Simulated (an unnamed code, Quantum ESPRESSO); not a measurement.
# 2H-MoSTe, 1 layer in a field-effect set-up, part 3 of 8

Aim: where the induced charge goes and how the bands change when 2H-MoSTe, 1 layer is doped by a gate.

Quantum ESPRESSO 7.5; plane-wave DFT, PBE, GBRV ultrasoft pseudopotentials; geometry by the unnamed code with PAW datasets.

So far. Step 3 (Self-consistent run: neutral sheet, no gate): The run needed 21 iterations to bring the estimated error under 1e-07 Ry.

## 6. Bands along a path: neutral sheet, no gate

The density is frozen and the levels are solved along a path.

g0.bands.in

```
&control
  prefix = 'g0.bands'
  outdir = './out'
  pseudo_dir = './pseudo'
  calculation = 'bands'
  tefield = .true.
  dipfield = .true.
/
&system
  ibrav = 0
  nat = 3
  ntyp = 3
  ecutwfc = 40
  ecutrho = 200
  occupations = 'smearing'
  smearing = 'fd'
  degauss = 0.004
  edir = 3
  emaxpos = 0.215457
  eopreg = 0.01
  eamp = 0.0
  nbnd = 19
/
&electrons
  conv_thr = 1e-07
  mixing_beta = 0.4
  electron_maxstep = 120
  mixing_mode = 'local-TF'
/
ATOMIC_SPECIES
  Te  127.6000  te_pbe_v1.uspp.F.UPF
  Mo  95.9500  mo_pbe_v1.uspp.F.UPF
  S   32.0600  s_pbe_v1.4.uspp.F.UPF
CELL_PARAMETERS angstrom
  3.36715986500733 -0.00000000000000 0.00000000000000
  -1.68357993250367 2.91604598169973 -0.00000000000000
  0.00000000000000 -0.00000000000000 25.49935155430000
ATOMIC_POSITIONS crystal
  Te  0.333333333333 0.666666666667 0.434213421225
  Mo  0.000000000000 -0.000000000000 0.508879121820
  S   0.333333333333 0.666666666667 0.566600591655
K_POINTS crystal_b
4
  0.0000000000 0.0000000000 0.0000000000 14
  0.5000000000 0.0000000000 0.0000000000 14
  0.3333333333 0.3333333333 0.0000000000 14
  0.0000000000 0.0000000000 0.0000000000 1
```

Command:

```sh
cp -r out/g0.save out/g0.bands.save
cp out/g0.xml out/g0.bands.xml
OMP_NUM_THREADS=1 mpirun -n 4 pw.x -nk 4 -in g0.bands.in > g0.bands.out
```

The program printed:

```text
[banner, memory and clock lines left out]
Program PWSCF v.7.5 starts

          URL

     Presently no symmetry can be used with electric field

     Atomic positions and unit cell read from directory:
     ./out/g0.bands.save/

     G-vector sticks info

     bravais-lattice index     =            0
     lattice parameter (alat)  =       6.3630  a.u.
     unit-cell volume          =    1689.5998 (a.u.)^3
     number of atoms/cell      =            3
     number of atomic types    =            3
     number of electrons       =        26.00
     number of Kohn-Sham states=           19
     kinetic-energy cutoff     =      40.0000  Ry
     charge density cutoff     =     200.0000  Ry
     Exchange-correlation=  SLA  PW   PBX  PBC
                           (   1   4   3   4   0   0   0)

     celldm(1)=   6.363010  celldm(2)=   0.000000  celldm(3)=   0.000000
     celldm(4)=   0.000000  celldm(5)=   0.000000  celldm(6)=   0.000000

     crystal axes: (cart. coord. in units of alat)
               a(1) = (   1.000000  -0.000000   0.000000 )
               a(2) = (  -0.500000   0.866025  -0.000000 )
               a(3) = (   0.000000  -0.000000   7.572955 )

     reciprocal axes: (cart. coord. in units 2 pi/alat)
               b(1) = (  1.000000  0.577350  0.000000 )
               b(2) = (  0.000000  1.154701  0.000000 )
               b(3) = (  0.000000  0.000000  0.132049 )

     PseudoPot. # 1 for Te read from file:
     ./pseudo/te_pbe_v1.uspp.F.UPF
     Pseudo is Ultrasoft + core correction, Zval =  6.0
     Generated by new atomic code, or converted to UPF format
     Using radial grid of  891 points,  5 beta functions with:
                l(1) =   0
                l(2) =   0
                l(3) =   1
                l(4) =   1
                l(5) =   2
     Q(r) pseudized with  6 coefficients,  rinner =    1.800   1.800   1.800
                                                       1.800   1.800

     PseudoPot. # 2 for Mo read from file:
     ./pseudo/mo_pbe_v1.uspp.F.UPF
     Pseudo is Ultrasoft + core correction, Zval = 14.0
     Generated by new atomic code, or converted to UPF format
     Using radial grid of  889 points,  6 beta functions with:
                l(1) =   0
                l(2) =   0
                l(3) =   1
                l(4) =   1
                l(5) =   2
                l(6) =   2
     Q(r) pseudized with  6 coefficients,  rinner =    1.000   1.000   1.000
                                                       1.000   1.000

     PseudoPot. # 3 for S  read from file:
     ./pseudo/s_pbe_v1.4.uspp.F.UPF
     Pseudo is Ultrasoft + core correction, Zval =  6.0
     Generated by new atomic code, or converted to UPF format
     Using radial grid of  907 points,  6 beta functions with:
                l(1) =   0
                l(2) =   0
                l(3) =   1
                l(4) =   1
                l(5) =   2
                l(6) =   2
     Q(r) pseudized with  8 coefficients,  rinner =    1.300   1.300   1.300
                                                       1.300   1.300

     atomic species   valence    mass     pseudopotential
     Te                6.00   127.60000     Te( 1.00)
     Mo               14.00    95.95000     Mo( 1.00)
     S                 6.00    32.06000     S ( 1.00)

     No symmetry found

   Cartesian axes

     site n.     atom                  positions (alat units)
         1        Te     tau(   1) = (  -0.0000000   0.5773503   3.2882789  )
         2        Mo     tau(   2) = (   0.0000000  -0.0000000   3.8537189  )
         3        S      tau(   3) = (  -0.0000000   0.5773503   4.2908410  )

     number of k points=    43  Fermi-Dirac smearing, width (Ry)=  0.0040
                       cart. coord. in units 2pi/alat
        k(    1) = (   0.0000000   0.0000000   0.0000000), wk =   0.0465116
        k(    2) = (   0.0357143   0.0206197   0.0000000), wk =   0.0465116
        k(    3) = (   0.0714286   0.0412393   0.0000000), wk =   0.0465116
        k(    4) = (   0.1071429   0.0618590   0.0000000), wk =   0.0465116
        k(    5) = (   0.1428571   0.0824786   0.0000000), wk =   0.0465116
        k(    6) = (   0.1785714   0.1030983   0.0000000), wk =   0.0465116
        k(    7) = (   0.2142857   0.1237179   0.0000000), wk =   0.0465116
        k(    8) = (   0.2500000   0.1443376   0.0000000), wk =   0.0465116
        k(    9) = (   0.2857143   0.1649572   0.0000000), wk =   0.0465116
        k(   10) = (   0.3214286   0.1855769   0.0000000), wk =   0.0465116
        k(   11) = (   0.3571429   0.2061965   0.0000000), wk =   0.0465116
        k(   12) = (   0.3928571   0.2268162   0.0000000), wk =   0.0465116
        k(   13) = (   0.4285714   0.2474358   0.0000000), wk =   0.0465116
        k(   14) = (   0.4642857   0.2680555   0.0000000), wk =   0.0465116
        k(   15) = (   0.5000000   0.2886751   0.0000000), wk =   0.0465116
        k(   16) = (   0.4880952   0.3092948   0.0000000), wk =   0.0465116
        k(   17) = (   0.4761905   0.3299144   0.0000000), wk =   0.0465116
        k(   18) = (   0.4642857   0.3505341   0.0000000), wk =   0.0465116
        k(   19) = (   0.4523810   0.3711537   0.0000000), wk =   0.0465116
        k(   20) = (   0.4404762   0.3917734   0.0000000), wk =   0.0465116
        k(   21) = (   0.4285714   0.4123930   0.0000000), wk =   0.0465116
        k(   22) = (   0.4166667   0.4330127   0.0000000), wk =   0.0465116
        k(   23) = (   0.4047619   0.4536324   0.0000000), wk =   0.0465116
        k(   24) = (   0.3928571   0.4742520   0.0000000), wk =   0.0465116
        k(   25) = (   0.3809524   0.4948717   0.0000000), wk =   0.0465116
        k(   26) = (   0.3690476   0.5154913   0.0000000), wk =   0.0465116
        k(   27) = (   0.3571429   0.5361110   0.0000000), wk =   0.0465116
        k(   28) = (   0.3452381   0.5567306   0.0000000), wk =   0.0465116
        k(   29) = (   0.3333333   0.5773503   0.0000000), wk =   0.0465116
        k(   30) = (   0.3095238   0.5361110   0.0000000), wk =   0.0465116
        k(   31) = (   0.2857143   0.4948717   0.0000000), wk =   0.0465116
        k(   32) = (   0.2619048   0.4536324   0.0000000), wk =   0.0465116
        k(   33) = (   0.2380952   0.4123930   0.0000000), wk =   0.0465116
        k(   34) = (   0.2142857   0.3711537   0.0000000), wk =   0.0465116
        k(   35) = (   0.1904762   0.3299144   0.0000000), wk =   0.0465116
        k(   36) = (   0.1666667   0.2886751   0.0000000), wk =   0.0465116
        k(   37) = (   0.1428571   0.2474358   0.0000000), wk =   0.0465116
        k(   38) = (   0.1190476   0.2061965   0.0000000), wk =   0.0465116
[...]
k = 0.3571 0.2062 0.0000 (  7215 PWs)   bands (ev):

   -62.5269 -36.6946 -36.6520 -36.5656 -14.0040 -12.9079  -6.6809  -5.9196
    -5.3196  -4.4161  -3.5273  -2.4360  -2.4087  -0.1287   0.2027   1.4741
     2.1199   4.0975   4.4429

          k = 0.3929 0.2268 0.0000 (  7207 PWs)   bands (ev):

   -62.5255 -36.7107 -36.6488 -36.5694 -13.9028 -12.6914  -6.9805  -6.1111
    -5.3084  -4.4807  -3.5477  -2.4127  -2.3123  -0.0333   0.1366   1.5527
     2.1485   3.8200   4.5227

          k = 0.4286 0.2474 0.0000 (  7191 PWs)   bands (ev):

   -62.5245 -36.7228 -36.6463 -36.5723 -13.8284 -12.5034  -7.2597  -6.2402
    -5.3026  -4.5304  -3.5542  -2.3548  -2.2380   0.0698   0.0973   1.5739
     2.1652   3.4815   4.6961

          k = 0.4643 0.2681 0.0000 (  7206 PWs)   bands (ev):

   -62.5238 -36.7303 -36.6448 -36.5741 -13.7828 -12.3729  -7.4554  -6.3139
    -5.3046  -4.5615  -3.5546  -2.2979  -2.1918   0.0782   0.1554   1.5512
     2.1733   3.2703   4.8225

          k = 0.5000 0.2887 0.0000 (  7202 PWs)   bands (ev):

   -62.5236 -36.7328 -36.6443 -36.5747 -13.7675 -12.3259  -7.5257  -6.3379
    -5.3065  -4.5721  -3.5542  -2.2746  -2.1762   0.0727   0.1902   1.5330
     2.1756   3.2009   4.8775

          k = 0.4881 0.3093 0.0000 (  7210 PWs)   bands (ev):

   -62.5236 -36.7325 -36.6442 -36.5754 -13.7659 -12.3222  -7.5187  -6.3367
    -5.3062  -4.5771  -3.5524  -2.3926  -2.0955   0.0611   0.2089   1.5402
     2.1193   3.2397   4.9252

          k = 0.4762 0.3299 0.0000 (  7218 PWs)   bands (ev):

   -62.5235 -36.7314 -36.6441 -36.5776 -13.7612 -12.3112  -7.4979  -6.3334
    -5.3052  -4.5910  -3.5476  -2.5845  -2.0128   0.0365   0.2535   1.5622
     1.9806   3.3268   5.0595

          k = 0.4643 0.3505 0.0000 (  7206 PWs)   bands (ev):

   -62.5234 -36.7296 -36.6438 -36.5811 -13.7536 -12.2931  -7.4634  -6.3287
    -5.3039  -4.6115  -3.5411  -2.8126  -1.9569   0.0074   0.3115   1.6001
     1.8083   3.4185   5.2464

          k = 0.4524 0.3712 0.0000 (  7210 PWs)   bands (ev):

   -62.5232 -36.7272 -36.6434 -36.5859 -13.7434 -12.2684  -7.4157  -6.3240
    -5.3024  -4.6352  -3.5359  -3.0675  -1.9239  -0.0257   0.3765   1.6309
     1.6581   3.4955   5.4270

          k = 0.4405 0.3918 0.0000 (  7198 PWs)   bands (ev):

   -62.5230 -36.7241 -36.6430 -36.5919 -13.7309 -12.2378  -7.3552  -6.3207
    -5.3012  -4.6582  -3.5437  -3.3313  -1.9080  -0.0644   0.4440   1.4733
     1.7292   3.5554   5.5740

          k = 0.4286 0.4124 0.0000 (  7184 PWs)   bands (ev):

   -62.5228 -36.7204 -36.6425 -36.5989 -13.7167 -12.2022  -7.2827  -6.3205
    -5.3006  -4.6775  -3.6801  -3.4809  -1.9036  -0.1095   0.5085   1.3381
     1.8201   3.6021   5.6987

          k = 0.4167 0.4330 0.0000 (  7178 PWs)   bands (ev):

   -62.5226 -36.7161 -36.6419 -36.6067 -13.7014 -12.1627  -7.1995  -6.3244
    -5.3016  -4.6906  -3.9558  -3.4974  -1.9052  -0.1608   0.5635   1.2348
     1.9267   3.6400   5.7913

          k = 0.4048 0.4536 0.0000 (  7172 PWs)   bands (ev):

   -62.5223 -36.7113 -36.6413 -36.6151 -13.6856 -12.1208  -7.1072  -6.3329
    -5.3066  -4.6966  -4.2365  -3.5053  -1.9083  -0.2165   0.6012   1.1697
     2.0448   3.6736   5.7470

          k = 0.3929 0.4743 0.0000 (  7174 PWs)   bands (ev):

   -62.5221 -36.7060 -36.6408 -36.6238 -13.6700 -12.0782  -7.0085  -6.3448
    -5.3221  -4.6962  -4.4955  -3.5170  -1.9088  -0.2738   0.6166   1.1454
     2.1682   3.7070   5.5049

          k = 0.3810 0.4949 0.0000 (  7174 PWs)   bands (ev):

   -62.5219 -36.7005 -36.6403 -36.6327 -13.6555 -12.0371  -6.9079  -6.3570
    -5.3616  -4.7242  -4.6763  -3.5337  -1.9045  -0.3296   0.6129   1.1551
     2.2885   3.7453   5.2109

          k = 0.3690 0.5155 0.0000 (  7176 PWs)   bands (ev):

   -62.5217 -36.6947 -36.6413 -36.6398 -13.6429 -12.0000  -6.8135  -6.3641
    -5.4414  -4.8631  -4.6731  -3.5542  -1.8948  -0.3806   0.6001   1.1841
     2.3960   3.7933   4.9280

          k = 0.3571 0.5361 0.0000 (  7186 PWs)   bands (ev):

   -62.5215 -36.6892 -36.6490 -36.6395 -13.6328 -11.9697  -6.7378  -6.3593
    -5.5533  -4.9370  -4.6611  -3.5752  -1.8817  -0.4226   0.5876   1.2174
     2.4802   3.8536   4.6812

          k = 0.3452 0.5567 0.0000 (  7210 PWs)   bands (ev):

   -62.5214 -36.6847 -36.6550 -36.6392 -13.6263 -11.9492  -6.6933  -6.3426
    -5.6537  -4.9647  -4.6511  -3.5917  -1.8697  -0.4511   0.5800   1.2433
     2.5328   3.9167   4.4978

          k = 0.3333 0.5774 0.0000 (  7212 PWs)   bands (ev):

   -62.5214 -36.6828 -36.6574 -36.6392 -13.6239 -11.9417  -6.6807  -6.3320
    -5.6942  -4.9705  -4.6471  -3.5984  -1.8644  -0.4615   0.5779   1.2532
     2.5502   3.9473   4.4255

          k = 0.3095 0.5361 0.0000 (  7170 PWs)   bands (ev):

   -62.5216 -36.6880 -36.6498 -36.6395 -13.6346 -11.9768  -6.7061  -6.3605
    -5.5505  -4.9629  -4.6638  -3.5661  -1.8923  -0.4185   0.5763   1.2127
     2.4907   3.8953   4.6462

          k = 0.2857 0.4949 0.0000 (  7184 PWs)   bands (ev):

   -62.5221 -36.6944 -36.6407 -36.6360 -13.6695 -12.0897  -6.7222  -6.3510
    -5.2638  -4.9584  -4.6908  -3.4727  -1.9709  -0.3140   0.5309   1.1313
     2.3525   3.9476   5.0675

          k = 0.2619 0.4536 0.0000 (  7202 PWs)   bands (ev):

   -62.5230 -36.6962 -36.6429 -36.6209 -13.7315 -12.2780  -6.6681  -6.2510
    -5.1088  -4.8745  -4.6349  -3.3470  -2.0624  -0.2271   0.4148   1.0844
     2.2004   4.1558   5.4843

          k = 0.2381 0.4124 0.0000 (  7188 PWs)   bands (ev):

   -62.5243 -36.6921 -36.6460 -36.6060 -13.8221 -12.5221  -6.5452  -6.0521
    -5.1870  -4.7789  -4.3487  -3.2282  -2.1210  -0.2464   0.3137   1.0584
     2.0891   4.4475   5.1685

          k = 0.2143 0.3712 0.0000 (  7230 PWs)   bands (ev):

   -62.5260 -36.6821 -36.6499 -36.5917 -13.9412 -12.7936  -6.3887  -5.7619
    -5.3000  -4.7229  -3.9771  -3.1504  -2.1212  -0.3454   0.2707   1.0123
     2.0352   4.4568   5.1106

          k = 0.1905 0.3299 0.0000 (  7235 PWs)   bands (ev):

   -62.5280 -36.6668 -36.6544 -36.5784 -14.0874 -13.0647  -6.2392  -5.5434
    -5.2568  -4.6496  -3.6196  -3.1250  -2.0727  -0.4063   0.2628   0.9436
     2.0075   4.0742   5.3919

          k = 0.1667 0.2887 0.0000 (  7233 PWs)   bands (ev):

   -62.5302 -36.6601 -36.6463 -36.5664 -14.2566 -13.3139  -6.1677  -5.5525
    -4.8702  -4.5447  -3.3443  -3.1067  -2.0043  -0.3656   0.3174   0.8649
     1.9654   3.6746   4.9964

          k = 0.1429 0.2474 0.0000 (  7247 PWs)   bands (ev):

   -62.5325 -36.6654 -36.6236 -36.5558 -14.4402 -13.5287  -6.2451  -5.4519
    -4.4890  -4.3780  -3.2783  -2.9615  -1.9208  -0.2181   0.4700   0.7908
     1.8913   3.3084   4.6350

          k = 0.1190 0.2062 0.0000 (  7253 PWs)   bands (ev):

   -62.5348 -36.6707 -36.5996 -36.5467 -14.6252 -13.7059  -6.4097  -5.2559
    -4.3198  -4.0869  -3.2404  -2.8184  -1.8062   0.0308   0.7043   0.7400
     1.7950   2.9867   4.3197

          k = 0.0952 0.1650 0.0000 (  7249 PWs)   bands (ev):

   -62.5369 -36.6756 -36.5764 -36.5393 -14.7968 -13.8469  -6.5883  -5.0242
    -4.2268  -3.9269  -3.0807  -2.7364  -1.6733   0.3845   0.7291   0.9485
     1.7167   2.7163   4.0562

          k = 0.0714 0.1237 0.0000 (  7247 PWs)   bands (ev):

   -62.5386 -36.6798 -36.5559 -36.5335 -14.9423 -13.9547  -6.7476  -4.7846
    -4.2020  -3.8818  -2.8605  -2.6747  -1.5615   0.7543   0.8335   1.1027
     1.7299   2.5017   3.8475

          k = 0.0476 0.0825 0.0000 (  7241 PWs)   bands (ev):

   -62.5400 -36.6830 -36.5399 -36.5294 -15.0522 -14.0309  -6.8708  -4.5555
    -4.2223  -3.8958  -2.6777  -2.6080  -1.4941   0.8520   1.0271   1.3873
     1.8395   2.3437   3.6947

          k = 0.0238 0.0412 0.0000 (  7217 PWs)   bands (ev):

   -62.5409 -36.6850 -36.5297 -36.5270 -15.1205 -14.0764  -6.9482  -4.3592
    -4.2487  -3.9575  -2.5644  -2.5495  -1.4665   0.9426   0.9996   1.7937
     1.9427   2.2380   3.5979

          k = 0.0000 0.0000 0.0000 (  7165 PWs)   bands (ev):

   -62.5411 -36.6857 -36.5261 -36.5261 -15.1436 -14.0916  -6.9745  -4.2595
    -4.2595  -4.0118  -2.5261  -2.5261  -1.4605   0.9818   0.9818   1.9812
     1.9812   2.1856   3.5626

     XML data file, pseudopotentials, collected wavefunctions

[key lines of the parts left out:]
Dipole field         -0.0011 Ry au,
```

Numbers from this step:

```
conduction bottom, on the run's zero : -0.4615 eV
```

Band numbers count within the set of bands kept for display. Electronic bands along the path, in eV, zero at the highest filled level of the SCF mesh; v1 is the highest filled band, c1 the lowest empty one:

```
  point     v4     v3     v2     v1    c1    c2    c3    c4
      Γ  -2.55  -1.06  -1.06   0.00  2.44  2.44  3.44  3.44
halfway  -2.74  -1.88  -1.25  -0.68  1.29  2.04  2.53  3.40
      M  -3.11  -2.09  -0.81  -0.71  1.53  1.65  2.99  3.64
halfway  -3.23  -2.49  -2.04  -0.44  1.30  2.02  2.70  3.39
      K  -3.51  -3.19  -2.14  -0.40  1.00  2.04  2.71  4.01
halfway  -3.08  -1.88  -1.65  -0.54  1.10  1.78  2.33  3.43
      Γ  -2.55  -1.06  -1.06   0.00  2.44  2.44  3.44  3.44
```

Along this path the valence top lies at Γ and the conduction bottom at K.

(Continued in part 4 of 8.)

[Logs are printed without paths, hosts, clocks, repeated set-up lines and the standing remarks that a program may print on its own settings, such as how far it seeks lower states.]

[Hosts, paths, dates, database ids (printed as entryN), source tags and the programs' standing remarks are cut or masked in the printed files.]

[Maps of the electrostatic potential energy from the unnamed code leave out the sawtooth potential of an applied field or a dipole correction, so their vacuum need not be flat; planar profiles and work functions include it.]
